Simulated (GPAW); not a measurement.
## Core-hole calculation of the S K edge in LiCuS2 (C2/m)

What does one-electron theory with a core hole give for the S K edge of LiCuS2 (C2/m)?

Calculated with GPAW 26.7.0; X-ray absorption from dipole matrix elements to empty bands, plane-wave PAW LDA.

### 1. Set-up

The structure is monoclinic, space group C2/m (No. 12). The conventional cell has a = 7.732 Å, b = 3.421 Å, c = 6.059 Å, α = 90.00°, β = 117.54°, γ = 90.00°. Nearest to Cu lie 4 S at 2.24 Å. Nearest to S lie 2 Cu at 2.24 Å and 3 Li at 2.56 to 2.68 Å. Nearest to Li lie 6 S at 2.56 to 2.68 Å. Farther neighbours and most contacts between anions are not listed.

### 2. The field without a hole

A plain self-consistent run shows whether there is a gap, which decides the set-up of the core-hole run.

Input file scf.py:

```python
import numpy as np
from ase import Atoms
from ase.parallel import parprint, paropen
from gpaw import GPAW, PW, FermiDirac, Mixer, MixerDif, setup_paths
from gpaw.test import gen
setup_paths.insert(0, '.')
gen('S', name='nch1s', xcname='LDA', corehole=(1, 0, 0), write_xml=True)
from gpaw.mpi import world
world.barrier()

atoms = Atoms('CuS2Li',
    cell=[[3.866076, -1.710553, 0],
     [3.866076, 1.710553, 0],
     [-2.801074, 0, 5.372651]],
    scaled_positions=[[0.5, 0.5, 0],
     [0.126838, 0.126838, 0.265665],
     [0.873162, 0.873162, 0.734335],
     [0.5, 0.5, 0.5]],
    pbc=True)
atoms.calc = calc = GPAW(legacy_gpaw=True, mode=PW(500, force_complex_dtype=True), xc='LDA', setups={1: 'nch1s'},
    kpts={'size': (8, 8, 5), 'gamma': True}, occupations=FermiDirac(0.05),
    charge=0, mixer=Mixer(0.1, 5, 50), maxiter=150,
    convergence={'density': 0.0001, 'eigenstates': 1e-6}, txt='scf.txt')
energy = atoms.get_potential_energy() + calc.get_reference_energy()
ef = calc.get_fermi_level()
out = dict(energy=energy, fermi=ef, forces=atoms.get_forces().tolist())
parprint(f'all-electron energy {energy:.4f} eV, Fermi level {ef:.4f} eV')
ev = np.array([[calc.get_eigenvalues(k, s) for k in range(len(calc.get_ibz_k_points()))] for s in range(calc.get_number_of_spins())])
out['homo'], out['lumo'], out['counts'] = ev[ev < ef].max(), ev[ev > ef].min(), sorted(set((ev < ef).sum((0, 2)).tolist()))
out['filled'] = (ev[:, 0] < ef).sum(1).tolist()
import json
with paropen('out.json', 'w') as f:
    json.dump(out, f)
```

Started as:

```sh
$ OMP_NUM_THREADS=1 mpirun -n 4 gpaw python scf.py
```

Numbers of over 12 decimals in the logs are rounded to 6 here.

What it wrote:

```text
Input parameters:
  convergence: {density: 0.0001,
                eigenstates: 1e-06}
  kpts: {gamma: True,
         size: (8, 8, 5)}
  maxiter: 150
  mixer: {backend: pulay,
          beta: 0.1,
          method: separate,
          nmaxold: 5,
          weight: 50}
  mode: {ecut: 500.0,
         force_complex_dtype: True,
         name: pw}
  occupations: {fixmagmom: False,
                name: fermi-dirac,
                width: 0.05}
  setups: {1: nch1s}

Initialize ...

[... PAW data sets ...]

Reference energy: -66799.873730  # eV

Spin-paired calculation

[... convergence settings ...]
Symmetries present (total): 2
  [... symmetry matrices ...]

320 k-points: 8 x 8 x 5 Monkhorst-Pack grid + [1/16,1/16,0.000000]
93 k-points in the irreducible part of the Brillouin zone
       k-points in crystal coordinates                weights
   0:     0.00000000    0.00000000    0.00000000          1/320
   1:     0.00000000    0.00000000    0.20000000          2/320
   2:     0.00000000    0.00000000    0.40000000          2/320
   3:     0.12500000   -0.12500000    0.00000000          2/320
   4:     0.12500000   -0.12500000    0.20000000          4/320
   5:     0.12500000   -0.12500000    0.40000000          4/320
   6:     0.12500000    0.00000000   -0.40000000          4/320
   7:     0.12500000    0.00000000   -0.20000000          4/320
   8:     0.12500000    0.00000000    0.00000000          4/320
   9:     0.12500000    0.00000000    0.20000000          4/320
          ...
  92:     0.50000000    0.50000000    0.40000000          2/320

Wave functions: Plane wave expansion
  Cutoff energy: 500.000 eV
  Number of coefficients (min, max): 1794, 1818
  Pulay-stress correction: 0.000000 eV/Ang^3 (de/decut=0.000000)
  Using FFTW library
  Wavefunction extrapolation:
    Improved wavefunction reuse through dual PAW basis

Occupation numbers: Fermi-Dirac:
  width: 0.0500  # eV

Eigensolver
   Davidson(niter=2)

Densities:
  Coarse grid: 24*24*32 grid
  Fine grid: 48*48*64 grid
  Total Charge: 0.000000

Density mixing:
  Method: separate
  Backend: pulay
  Linear mixing parameter: 0.1
  old densities: 5
  Width of damping distribution: 1.1
  Damping of long wavelength oscillations: 50

[... Hamiltonian set-up ...]
Number of atoms: 4
Number of atomic orbitals: 21
Number of bands in calculation: 19
Number of valence electrons: 24
Bands to converge: occupied

... initialized

Initializing position-dependent things.

Density initialized from atomic densities
Creating initial wave functions:
  19 bands from LCAO basis set

                  S
             Li

       S
                Cu

Atomic positions and initial magnetic moments

Positions:
   0 Cu     3.866076    0.000000    0.000000    ( 0.0000,  0.0000,  0.0000)
   1 S      0.236583   -0.000000    1.427325    ( 0.0000,  0.0000,  0.0000)
   2 S      4.694495   -0.000000    3.945326    ( 0.0000,  0.0000,  0.0000)
   3 Li     2.465539    0.000000    2.686326    ( 0.0000,  0.0000,  0.0000)

Unit cell:
           periodic     x           y           z      points  spacing
  1. axis:    yes    3.866076   -1.710553    0.000000    24     0.1275
  2. axis:    yes    3.866076    1.710553    0.000000    24     0.1275
  3. axis:    yes   -2.801074    0.000000    5.372651    32     0.1679

  Lengths:   4.227592   4.227592   6.058993
  Angles:  115.009426 115.009426  47.734179

Effective grid spacing dv^(1/3) = 0.1568

iter:   1   -21.628732
iter:   2   -18.462674   -0.69  -1.12
iter:   3   -18.299803   -1.39  -1.33
iter:   4   -18.210378   -2.56  -1.38
iter:   5   -18.190045   -2.79  -1.71
iter:   6   -18.189676   -3.40  -2.31
iter:   7   -18.188289c  -4.05  -2.63
iter:   8   -18.188311c  -4.58  -2.95
iter:   9   -18.188216c  -4.96  -3.04
iter:  10   -18.188216c  -6.27c -3.56
iter:  11   -18.188216c  -6.78c -3.66
iter:  12   -18.188212c  -6.31c -3.75
iter:  13   -18.188214c  -6.73c -3.99
iter:  14   -18.188213c  -8.21c -4.07c

Converged after 14 iterations.

Dipole moment: (0.000000, 0.000000, -0.000000) |e|*Ang

Energy contributions relative to reference atoms: (reference = -66799.873730)

Kinetic:         -4.520604
Potential:       +0.351546
External:        +0.000000
XC:             -14.175328
Entropy (-ST):   -0.004351
Local:           +0.158348
SIC:             +0.000000
--------------------------
Free energy:    -18.190389
Extrapolated:   -18.188213

Showing only first 2 kpts
 Kpt  Band  Eigenvalues  Occupancy
  0    10      3.22812    1.88765
  0    11      4.25520    0.00000
  0    12      4.29905    0.00000
  0    13      7.01355    0.00000

  1    10      3.01236    1.99841
  1    11      3.54531    0.05737
  1    12      4.60757    0.00000
  1    13      7.25751    0.00000

Fermi level: 3.36919

No gap
No difference between direct/indirect transitions

Forces in eV/Ang:
  0 Cu   -0.00000    0.00000   -0.00000
  1 S    -0.08912    0.00000   -0.38784
  2 S     0.08912    0.00000    0.38784
  3 Li    0.00000    0.00000    0.00000
Scalar-relativistic atomic LDA calculation for S (Sulfur, Z=16)
Core hole in 1s state (1s occupation: 2.0)
450 radial gridpoints.
|------------------------------------------------|
|------------------------------------------------|
[... the atom generator's iteration count ...]

Energy contributions:
-------------------------
Kinetic:     +398.923399
XC:           -24.210329
Potential:   -772.509196
-------------------------
Total:       -397.796126

state      eigenvalue         ekin         rmax
-----------------------------------------------
1s^2.0 :   -88.078630   121.519046        0.063
2s^2.0 :    -7.745453    18.438857        0.389
2p^6.0 :    -5.751715    17.606302        0.325
3s^2.0 :    -0.634959     2.788351        1.406
3p^4.0 :    -0.261139     1.948270        1.598
-----------------------------------------------
(units: Bohr and Hartree)

Generating PAW setup
Kinetic energy of the core from tauc = 386.637961197899
Cutoffs:
rc(s)=1.840
rc(p)=1.850
rc(d)=1.700
rc(vbar)=1.720
rc(comp)=1.430
rc(nct)=1.850

Kinetic energy of the core states: 385.553617
Charge: 0.0
Core electrons: 10.0
Valence electrons: 6.0
Pseudo-core charge: 0.059824
Shape function alpha=4.890
Pseudo-electron charge 6.430847
state    eigenvalue         norm
--------------------------------
3s(2) :    -0.634959     1.191395
*s    :     0.365041
3p(4) :    -0.261139     0.997058
*p    :     0.738861
*d    :     0.000000
--------------------------------

Diagonalizing with gridspacing h=0.050

state   all-electron     PAW
-------------------------------
3s:      -0.634959    -0.635587
3p:      -0.261139    -0.261554
*d:                    0.043150
*f:                    0.074695
-------------------------------
all-electron energy -66818.0619 eV, Fermi level 3.3692 eV
```

Elapsed: 23 s, on 4 MPI ranks of Intel Xeon Platinum 8488C (Sapphire Rapids), shared host; peak memory 0.21 GiB; 90 s of CPU time.

The mesh shows no gap, so the system is treated as a metal and the core electron is put at the Fermi level (neutral cell).

### 3. Spectrum without a core hole, S atom 2

This cheap baseline ignores the attraction of the hole: it shows the absorber's empty states as they are in the ground state. The data set with a hole of occupation 0 only carries the core orbital.

The absorber has 2 Cu at 2.24 Å, 1 Li at 2.56 Å and 2 Li at 2.68 Å (5-fold, site symmetry m).

Input file xas.py:

```python
import numpy as np
from ase import Atoms
from ase.parallel import parprint, paropen
from gpaw import GPAW, PW, FermiDirac, Mixer, MixerDif, setup_paths
from gpaw.test import gen
setup_paths.insert(0, '.')
gen('S', name='nch1s', xcname='LDA', corehole=(1, 0, 0), write_xml=True)
from gpaw.mpi import world
world.barrier()

atoms = Atoms('CuS2Li',
    cell=[[3.866076, -1.710553, 0],
     [3.866076, 1.710553, 0],
     [-2.801074, 0, 5.372651]],
    scaled_positions=[[0.5, 0.5, 0],
     [0.126838, 0.126838, 0.265665],
     [0.873162, 0.873162, 0.734335],
     [0.5, 0.5, 0.5]],
    pbc=True)
atoms.calc = calc = GPAW(legacy_gpaw=True, mode=PW(500, force_complex_dtype=True), xc='LDA', setups={1: 'nch1s'},
    kpts={'size': (11, 11, 7), 'gamma': True}, occupations=FermiDirac(0.1),
    charge=0, mixer=Mixer(0.1, 5, 50), maxiter=150,
    convergence={'density': 0.0001, 'eigenstates': 1e-6}, txt='scf.txt')
energy = atoms.get_potential_energy() + calc.get_reference_energy()
ef = calc.get_fermi_level()
out = dict(energy=energy, fermi=ef, forces=atoms.get_forces().tolist())
parprint(f'all-electron energy {energy:.4f} eV, Fermi level {ef:.4f} eV')
ev = np.array([[calc.get_eigenvalues(k, s) for k in range(len(calc.get_ibz_k_points()))] for s in range(calc.get_number_of_spins())])
out['homo'], out['lumo'], out['counts'] = ev[ev < ef].max(), ev[ev > ef].min(), sorted(set((ev < ef).sum((0, 2)).tolist()))
out['filled'] = (ev[:, 0] < ef).sum(1).tolist()

from ase.units import Ha
from gpaw.xas import dipole_matrix_elements
nb = int(calc.get_number_of_electrons() / 2) + 46
top, nb = nb, nb + 8 + nb // 12
nscf = calc.fixed_density(kpts={'size': (7, 7, 4), 'gamma': True}, nbands=nb,
    convergence={'bands': top, 'eigenstates': 5e-3}, maxiter=60, txt='nscf.txt')
cell = atoms.cell.array
ops = [cell.T @ U.T @ np.linalg.inv(cell.T) for U in nscf.wfs.kd.symmetry.op_scc]
E = np.arange(-25, 34, 0.1)
fwhm = np.interp(E, [4, 25], [0.9, 3.5])
Y, X, zero, highest = 0, 0, 1e9, 1e9
for spin in range(nscf.get_number_of_spins()):
    wfs = nscf.wfs
    mine = wfs.bd.get_slice()  # this rank's bands
    A = dipole_matrix_elements(wfs.setups[1])
    eps = np.zeros((wfs.kd.nibzkpts, nb))
    d = np.zeros((3, A.shape[1], wfs.kd.nibzkpts, nb), complex)
    for kpt in wfs.kpt_u:
        if kpt.s == spin and 1 in kpt.P_ani:
            eps[kpt.k, mine] = kpt.eps_n * Ha
            d[:, :, kpt.k, mine] = (kpt.weight * wfs.nspins / 2) ** 0.5 * np.inner(A, kpt.P_ani[1])
    world.sum(eps)
    world.sum(d)
    T = np.einsum('amkn,bmkn->abkn', d, d.conj()).real
    T = sum(np.einsum('ai,ijkn,bj->abkn', R, T, R) for R in ops) / len(ops)
    empty = eps > ef
    zero, highest = min(zero, eps[empty].min()), min(highest, eps[:, top - 1].min())
    lines = [(eps, T, empty)] if spin == 0 else lines + [(eps, T, empty)]
for eps, T, empty in lines:
    f = np.einsum('aakn->akn', T).reshape(3, -1)
    x = eps.ravel() - zero
    w = np.interp(x, E, fwhm) / 2.35482
    g = np.exp(-0.5 * ((E[:, None] - x) / w) ** 2) / (w * (2 * np.pi) ** 0.5)
    Y = Y + (f * empty.ravel()) @ g.T
    X = X + (f * ~empty.ravel()) @ g.T
out.update(E=E.round(2).tolist(), xas=Y.tolist(), xes=X.tolist(), zero=zero, valid=highest - zero, nk=len(eps), nb=nb)
for i in range(0, len(E), 10):
    parprint(f'{E[i]:7.2f}', *(f'{v:10.3e}' for v in Y[:, i]))
import json
with paropen('out.json', 'w') as f:
    json.dump(out, f)
```

Started as:

```sh
$ OMP_NUM_THREADS=1 mpirun -n 4 gpaw python xas.py
```

What it wrote:

```text
Input parameters:
  convergence: {density: 0.0001,
                eigenstates: 1e-06}
  kpts: {gamma: True,
         size: (11, 11, 7)}
  maxiter: 150
  mixer: {backend: pulay,
          beta: 0.1,
          method: separate,
          nmaxold: 5,
          weight: 50}
  mode: {ecut: 500.0,
         force_complex_dtype: True,
         name: pw}
  occupations: {fixmagmom: False,
                name: fermi-dirac,
[...]
*p    :     0.738861
*d    :     0.000000
--------------------------------

Diagonalizing with gridspacing h=0.050

state   all-electron     PAW
-------------------------------
3s:      -0.634959    -0.635587
3p:      -0.261139    -0.261554
*d:                    0.043150
*f:                    0.074695
-------------------------------
all-electron energy -66818.0516 eV, Fermi level 3.4178 eV
[...]
32.00  2.554e-06  2.299e-06  2.950e-06
  33.00  2.550e-06  2.168e-06  2.901e-06
[key lines of the parts left out:]
Converged after 14 iterations.
Dipole moment: (0.000000, 0.000000, -0.000000) |e|*Ang
Free energy:    -18.191159
Fermi level: 3.41781
```

It took 51 s on 4 MPI ranks; peak memory 0.34 GiB; 3.4 min of CPU time.

The S K spectrum, S atom 2, no core hole (energy from the lowest empty level; intensity scaled to a mean of 1 over the first 20 eV; polarised curves are means over the symmetry-equivalent atoms):

```csv
E (eV),isotropic,ε ∥ x,ε ∥ y,ε ∥ z
-2.0,0.00,0.00,0.00,0.00
-1.5,0.00,0.00,0.00,0.00
-1.0,0.00,0.00,0.00,0.01
-0.5,0.11,0.01,0.05,0.26
0.0,0.84,0.08,0.63,1.82
0.5,2.10,0.16,2.22,3.92
1.0,2.29,0.18,2.52,4.16
1.5,1.83,0.15,1.82,3.52
2.0,0.75,0.06,0.67,1.52
2.5,0.10,0.01,0.07,0.21
3.0,0.03,0.06,0.01,0.02
3.5,0.17,0.33,0.08,0.09
4.0,0.50,0.88,0.34,0.28
4.5,0.87,1.28,0.84,0.48
5.0,1.01,1.11,1.24,0.67
5.5,1.02,1.01,1.31,0.76
6.0,1.09,1.28,1.23,0.76
6.5,1.08,1.56,1.01,0.66
7.0,1.03,1.68,0.90,0.51
7.5,1.03,1.69,0.99,0.42
8.0,1.05,1.52,1.20,0.44
8.5,1.08,1.23,1.43,0.58
9.0,1.09,1.03,1.48,0.77
9.5,1.10,0.94,1.40,0.96
10.0,1.13,0.86,1.38,1.15
10.5,1.18,0.79,1.47,1.29
11.0,1.21,0.74,1.51,1.37
11.5,1.19,0.73,1.43,1.39
12.0,1.16,0.77,1.28,1.43
12.5,1.17,0.84,1.15,1.51
13.0,1.19,0.92,1.08,1.56
13.5,1.19,0.98,1.06,1.53
14.0,1.14,1.01,1.04,1.38
14.5,1.05,1.03,0.97,1.16
15.0,0.96,1.05,0.87,0.95
15.5,0.89,1.06,0.78,0.81
16.0,0.84,1.05,0.73,0.74
16.5,0.81,1.01,0.71,0.71
17.0,0.79,0.95,0.72,0.70
17.5,0.77,0.88,0.75,0.70
18.0,0.77,0.81,0.80,0.70
18.5,0.78,0.76,0.86,0.72
19.0,0.79,0.71,0.93,0.74
19.5,0.81,0.68,0.98,0.76
20.0,0.82,0.65,1.02,0.79
20.5,0.83,0.64,1.03,0.82
21.0,0.84,0.63,1.03,0.86
21.5,0.85,0.63,1.02,0.90
22.0,0.86,0.65,1.00,0.92
22.5,0.86,0.67,0.96,0.93
23.0,0.85,0.70,0.92,0.92
23.5,0.84,0.73,0.88,0.91
24.0,0.83,0.77,0.84,0.89
24.5,0.83,0.81,0.80,0.87
25.0,0.83,0.86,0.77,0.87
25.5,0.85,0.92,0.76,0.87
26.0,0.86,0.97,0.74,0.88
26.5,0.88,1.02,0.74,0.89
27.0,0.89,1.05,0.73,0.90
27.5,0.90,1.06,0.73,0.90
28.0,0.89,1.05,0.73,0.91
28.5,0.89,1.03,0.73,0.91
29.0,0.88,0.99,0.74,0.92
29.5,0.88,0.95,0.75,0.93
30.0,0.87,0.91,0.76,0.94
30.5,0.86,0.88,0.77,0.94
31.0,0.85,0.84,0.76,0.94
31.5,0.84,0.82,0.75,0.94
32.0,0.82,0.81,0.73,0.93
```

Main maxima below 24 eV (height): 0.8 eV (2.34), 6.2 eV (1.10) and 11.0 eV (1.21). A K edge sees empty p states on the absorber.

The same matrix elements for filled bands give the S K emission of S atom 2 (ground-state approximation; energy from the lowest empty level, largest value 1):

```csv
E (eV),emission
-24.00,0.00
-23.25,0.00
-22.50,0.00
-21.75,0.00
-21.00,0.00
-20.25,0.00
-19.50,0.00
-18.75,0.00
-18.00,0.00
-17.25,0.00
-16.50,0.00
-15.75,0.00
-15.00,0.00
-14.25,0.00
-13.50,0.00
-12.75,0.01
-12.00,0.01
-11.25,0.00
-10.50,0.00
-9.75,0.00
-9.00,0.00
-8.25,0.00
-7.50,0.00
-6.75,0.02
-6.00,0.22
-5.25,0.44
-4.50,0.52
-3.75,0.58
-3.00,0.48
-2.25,0.70
-1.50,0.95
-0.75,0.79
0.00,0.13
0.75,0.00
1.50,0.00
2.25,0.00
3.00,0.00
```

Emission maxima: -3.6 eV (0.59) and -1.2 eV (1.00).

### 4. Supercell without a hole, the energy reference

The photon energy needs a difference of total energies, so the cell and mesh of the coming hole run are first run without a hole.

scf.py: that of step 2 with these lines changed.

```diff
@@ -10,13 +10,21 @@
 
-atoms = Atoms('CuS2Li',
-    cell=[[3.866076, -1.710553, 0],
-     [3.866076, 1.710553, 0],
-     [-2.801074, 0, 5.372651]],
-    scaled_positions=[[0.5, 0.5, 0],
-     [0.126838, 0.126838, 0.265665],
-     [0.873162, 0.873162, 0.734335],
-     [0.5, 0.5, 0.5]],
+atoms = Atoms('Cu3S6Li3',
+    cell=[[2.801074, 0, -5.372651],
+     [3.866076, -5.131659, 0],
+     [-3.866076, -5.131659, 0]],
+    scaled_positions=[[0, 0.5, 0.5],
+     [0, 0.83333333, 0.83333333],
+     [0, 0.16666667, 0.16666667],
+     [0.734335, 0.126838, 0.873162],
+     [0.734335, 0.46017133, 0.20649533],
+     [0.734335, 0.79350467, 0.53982867],
+     [0.265665, 0.873162, 0.126838],
+     [0.265665, 0.20649533, 0.46017133],
+     [0.265665, 0.53982867, 0.79350467],
+     [0.5, 0.5, 0.5],
+     [0.5, 0.83333333, 0.83333333],
+     [0.5, 0.16666667, 0.16666667]],
     pbc=True)
-atoms.calc = calc = GPAW(legacy_gpaw=True, mode=PW(500, force_complex_dtype=True), xc='LDA', setups={1: 'nch1s'},
-    kpts={'size': (8, 8, 5), 'gamma': True}, occupations=FermiDirac(0.05),
+atoms.calc = calc = GPAW(legacy_gpaw=True, mode=PW(500, force_complex_dtype=True), xc='LDA', setups={3: 'nch1s'},
+    kpts={'size': (3, 3, 3), 'gamma': True}, occupations=FermiDirac(0.1),
     charge=0, mixer=Mixer(0.1, 5, 50), maxiter=150,
```

Started as:

```sh
$ OMP_NUM_THREADS=1 mpirun -n 4 gpaw python scf.py
```

What it wrote:

```text
Input parameters:
  convergence: {density: 0.0001,
                eigenstates: 1e-06}
  kpts: {gamma: True,
         size: (3, 3, 3)}
  maxiter: 150
  mixer: {backend: pulay,
          beta: 0.1,
          method: separate,
          nmaxold: 5,
          weight: 50}
  mode: {ecut: 500.0,
         force_complex_dtype: True,
         name: pw}
  occupations: {fixmagmom: False,
                name: fermi-dirac,
[...]
3s(2) :    -0.634959     1.191395
*s    :     0.365041
3p(4) :    -0.261139     0.997058
*p    :     0.738861
*d    :     0.000000
--------------------------------

Diagonalizing with gridspacing h=0.050

state   all-electron     PAW
-------------------------------
3s:      -0.634959    -0.635587
3p:      -0.261139    -0.261554
*d:                    0.043150
*f:                    0.074695
-------------------------------
all-electron energy -200454.1690 eV, Fermi level 3.3503 eV
[key lines of the parts left out:]
Converged after 14 iterations.
Dipole moment: (-0.000000, 0.000000, -0.000000) |e|*Ang
Free energy:    -54.585024
Fermi level: 3.35034
```

It took 16 s on 4 MPI ranks; peak memory 0.24 GiB; 64 s of CPU time.

Reference energy: -200454.169 eV with the cores included.

(Part 1 of 2 ends here.)

[Banner, clock and machine lines of the logs are left out without a mark of their own.]

[Logs are printed without paths, hosts, clocks, repeated set-up lines and the standing remarks that a program may print on its own settings, such as how far it seeks lower states.]

[Hosts, paths, dates, database ids (printed as entryN), source tags and the programs' standing remarks are cut or masked in the printed files.]

[Lists of maxima count a maximum above −3 eV only where it reaches 4 % of the highest in the window and stands out from its surroundings by 2 % of it (1.5 % where it reaches 55 %); shoulders and weaker maxima are passed over, and of the rest the first, up to two pre-edge ones and the few strongest are named.]
